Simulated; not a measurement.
# SnSeS (1T monolayer (Janus)): the gap up the ladder of methods, part 2 of 2

Wanted: a ladder of band gaps for SnSeS (1T monolayer (Janus)), cheapest first.

Density functionals, hybrids and G0W0, plane waves, PAW. Known limits of the many-body steps: not at the basis limit; coarse mesh for a sheet; no spin-orbit coupling.

So far. Step 5 (HSE06 on the 6×6×1 mesh): The gap stands +0.70 eV against PBE. Step 6 (PBE0 on the 6×6×1 mesh): The gap stands +1.37 eV against PBE.

In doubt: masses and optical values from hybrid runs of this build are listed as unsure (step 8), which bears on the screening that GW takes from such a start.

### 7. G0W0@PBE, 6×6×1 mesh, 706 empty bands, screening to 90 eV, PAW set soft_1 files

G0W0 replaces the xc potential by the self-energy, built once from these orbitals. Only a window of levels is corrected, while the sums run over the empty bands that the input names. This step takes PAW set soft_1 files.

This step: G0W0 on PBE, plane waves, PAW; PAW set soft_1.

Input file input.yaml:

```yaml
crystal:
  lattice:
    - [3.7883324457, 0.0, 0.0]
    - [-1.8941662229, 3.280792136, 0.0]
    - [0.0, 0.0, 29.3]
  atoms:
    - { symbol: Sn, position: [0.0, 0.0, 0.5026720531] }
    - { symbol: S, position: [0.3333333333, 0.6666666667, 0.5523797942] }
    - { symbol: Se, position: [0.6666666667, 0.3333333333, 0.4476202058] }
  periodic: [true, true, false]
kpoints:
  mp_grid: { grid: [6, 6, 1] }
hamiltonian:
  xc: pbe
  pseudopotentials: { kind: paw, paw: { folder: soft_1 } }
scf:
  occupations: { method: fixed }
  convergence: { dr2_threshold: 1.0e-10 }
gw:
  n_empty_bands: 706
  ecut_chi: 90.0
  qp_bands: [v2, c2]
  qp_kpoints: band_edges
  screening: { model: contour_deformation }
```

Launch:

```bash
$ dft run input.yaml --threads 8 --pin off --max-ram 17510MiB --backend cpu --events-out ev --progress --plain --runs-dir out
```

Numbers of over 12 decimals in the logs are rounded to 6 here.

The log of the run:

```text
[...]
Crystal: 3 atoms, lattice volume = 364.162 Å³
Basis set: ecut = 420 eV, 7093 PW (Γ)
Bands: 22, of which v1, the nominal top of the filled ones, is band 18 counted from 1 (17 counted from 0)
Symmetry: 6 space group operations
[...]
k-points: 7 of 36 (time reversal used)
[...]
1    20     -2.2159    -7.8040    -3.7642   -12.0489  0.7653    -1.7314    -1.7352  root
[...]
6    17     -7.1599   -17.2952     2.2125   -14.4306  0.6855    -7.8324    -7.8119  root
     6    18     -7.0215   -17.1464     1.9543   -14.5229  0.7016    -7.7172    -7.6906  root
     6    19     -4.2242   -11.1704    -3.2200   -14.9754  0.7279    -3.6267    -3.6392  root
     6    20     -0.7616    -7.8341    -4.0655   -12.4252  0.7449    -0.2213    -0.2359  root
[key lines of the parts left out:]
SCF converged after 12 iterations
Free energy (F): -12396.470070 eV
Fermi energy:    -6.252219 eV
```

Wall time 9.2 min (8 threads of Arm Neoverse V1, shared host); peak memory 14 GiB.

This step gave:

```yaml
bands_summed: 724
plane_waves_in_the_screening_matrix: 651
g0w0_gap_on_the_mesh: 2.074 eV
k_of_the_valence_top: 0, 0, 0
k_of_the_conduction_bottom: 0, -0.5, 0
starting_gap_on_the_mesh: 0.9725 eV
least_direct_g0w0_gap_on_the_computed_points: 2.466 eV
```

The gap on the mesh goes from 0.97 eV to 2.07 eV, a correction of +1.10 eV. Between the two edge states, bare exchange in place of the xc potential would open the gap by 5.40 eV, and correlation takes back 4.30 eV.

### 8. G0W0@HSE06, 6×6×1 mesh, 328 empty bands, screening to 54 eV, PAW set soft_1 files

One-shot GW remembers its start. Another functional's orbitals and levels show by how much. Bands and cutoff are not those of the step before, so part of the change comes from them.

This step: G0W0 on HSE06, plane waves, PAW; PAW set soft_1.

input.yaml, as its differences from that of step 7:

```diff
@@ -13,3 +13,3 @@
 hamiltonian:
-  xc: pbe
+  xc: hse06
   pseudopotentials: { kind: paw, paw: { folder: soft_1 } }
@@ -17,6 +17,5 @@
   occupations: { method: fixed }
-  convergence: { dr2_threshold: 1.0e-10 }
 gw:
-  n_empty_bands: 706
-  ecut_chi: 90.0
+  n_empty_bands: 328
+  ecut_chi: 54.0
   qp_bands: [v2, c2]
```

The log of the run:

```text
[...]
Crystal: 3 atoms, lattice volume = 364.162 Å³
Basis set: ecut = 420 eV, 7093 PW (Γ)
Bands: 22, of which v1, the nominal top of the filled ones, is band 18 counted from 1 (17 counted from 0)
Symmetry: 6 space group operations
[...]
k-points: 7 of 36 (time reversal used)
[...]
1    19     -3.7324   -11.4255    -2.8573   -15.0847  0.7813    -2.9173    -2.9306  root
     1    20     -1.9007    -7.4648    -3.3491   -11.3513  0.7968    -1.3586    -1.3633  root
[...]
6    17     -7.8670   -17.3216     2.1147   -15.0758  0.7431    -7.9985    -7.9981  root
     6    18     -7.6778   -17.1770     1.9025   -15.1157  0.7531    -7.8371    -7.8365  root
     6    19     -3.9776   -10.8307    -2.8497   -14.4725  0.7772    -3.1727    -3.1857  root
     6    20     -0.3619    -7.4694    -3.5586   -11.5917  0.7943     0.2058     0.2018  root
[key lines of the parts left out:]
Free energy (F): -12402.605573 eV
Fermi energy:    -6.811752 eV
```

Wall time 4.3 min (8 threads); peak memory 5.3 GiB; 32 min of CPU time.

This step gave:

| Quantity | Value |
| --- | --- |
| bands summed | 346 |
| plane waves in the screening matrix | 323 |
| G0W0 gap on the mesh | 2.482 eV |
| k of the valence top | 0, 0, 0 |
| k of the conduction bottom | 0, -0.5, 0 |
| starting gap on the mesh | 1.668 eV |
| least direct G0W0 gap on the computed points | 2.930 eV |

Against the run with 6×6×1 mesh, 706 empty bands, screening to 90 eV, PAW set soft_1 files on PBE, the gap moves by +0.41 eV, while the start moved by +0.70 eV.

### 9. The ladder

Times are wall times on 8 threads of Arm Neoverse V1, shared host, good to a factor of about two. G0W0 rows are gaps on the mesh, lowered by the amount that the mesh misses the start's edges, a rough step that assumes the same correction there, and left as they are where G0W0 moved an edge. Each GW time includes its own self-consistent start, and the row with a band path holds that path's cost.

```csv
level,mesh,"empty bands, cutoff",gap (eV),least direct gap (eV),time
PBE,6×6×1,-,0.97,1.37,3 s
PBE+SOC,9×9×1,-,0.84,1.36,27 s
r2SCAN,9×9×1,-,1.27,1.67,6.2 s
HSE06,6×6×1,-,1.67,2.10,44 s
PBE0,6×6×1,-,2.35,2.79,44 s
G0W0@PBE,6×6×1,"706, 90 eV",2.07,-,9.2 min
G0W0@HSE06,6×6×1,"328, 54 eV",2.48,-,4.3 min
```

### 10. What came out

* PBE: 0.97 eV
* PBE+SOC: 0.84 eV
* r2SCAN: 1.27 eV
* HSE06: 1.67 eV
* PBE0: 2.35 eV
* G0W0@PBE: 2.07 eV (724 bands)
* G0W0@HSE06: 2.48 eV (346 bands)
* how G0W0 is read: gap on the mesh, lowered by the amount that the mesh misses the start's edges, a rough step that assumes the same correction there
* known limits: not at the basis limit; coarse mesh for a sheet; no spin-orbit coupling

No functional comes within 0.25 eV of G0W0@PBE. Of the functionals, PBE0 lies nearest G0W0@PBE (+0.27 eV), at 0.081 times its time. The G0W0 values span 0.41 eV over their starting points, which themselves span 0.70 eV; the highest and lowest are at different counts of bands, so the spread is not like for like. PBE0 lies 0.68 eV above HSE06, from the long-range exchange that HSE06 screens away. Spin-orbit coupling changes the PBE gap by −0.13 eV; only rows marked SOC hold it. The G0W0 rows differ in bands and cutoff, so their differences hold a basis part of either sign. Bands and cutoff are finite, so the gap is not at the basis limit. The miss can reach some tenths of an eV and take either sign; the mesh is an error of its own. The mesh in the plane is coarse for a sheet; gap and any exciton binding can still move on denser ones.

[Paths, hosts, dates, memory and timing lines, banners, echoed tables and standing remarks are left out of the program output.]

[Logs are printed without paths, hosts, clocks, repeated set-up lines and the standing remarks that a program may print on its own settings, such as how far it seeks lower states.]

[Runs of the session that timed out or met a known fault of the program may be left out.]

[Cells called generated may have been cut or substituted from an entry of the Crystallography Open Database or the Materials Project.]

[Hosts, paths, dates, database ids (printed as entryN), source tags and the programs' standing remarks are cut or masked in the printed files.]
